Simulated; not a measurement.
In doubt: masses and optical values from hybrid runs of this build are listed as unsure, which bears on the screening that GW takes from such a start.

Rows from a G0W0 calculation on MgO (4H polytype) (P6_3mc) (G0W0 on HSE06, plane waves, PAW; PAW set soft_1; 6×6×2 mesh, 274 empty bands, screening to 120 eV, PAW set soft_1 files), in eV. Spin-orbit coupling is left out.

The structure was built from a prototype and need not be the compound's stable phase.

| row | k | band | start | Σx | Σc at the solution | Vxc |
| --- | --- | --- | --- | --- | --- | --- |
| A | Γ | v1 | 3.751 | -25.945 | 3.845 | -21.513 |
| B | Γ | v2 | 3.610 | -25.875 | 3.863 | -21.407 |
| C | Γ | c1 | 9.180 | -7.149 | -3.094 | -10.972 |
| D | Γ | c2 | 11.620 | -8.405 | -3.200 | -12.537 |

**Question.** Work out each quasiparticle level and how far it moved.

The quasiparticle equation reads E = start + Σx + Σc(E) − Vxc.

| row | E (eV) | shift (eV) |
| --- | --- | --- |
| A | 3.164 | −0.586 |
| B | 3.004 | −0.605 |
| C | 9.909 | +0.728 |
| D | 12.552 | +0.933 |

The gap over the computed points goes from 5.43 eV to 6.74 eV.

Limits: not at the basis limit.

The run (G0W0, HSE06, MgO, 8 atoms, k-mesh 6×6×2, cutoff 420 eV, 274 empty bands, screening cutoff 120 eV, contour deformation) took 4.9 min on 4 threads of Arm Neoverse V1, shared host.

[Runs of the session that timed out or met a known fault of the program may be left out.]

[Cells called generated may have been cut or substituted from an entry of the Crystallography Open Database or the Materials Project.]

[Hosts, paths, dates, database ids (printed as entryN), source tags and the programs' standing remarks are cut or masked in the printed files.]
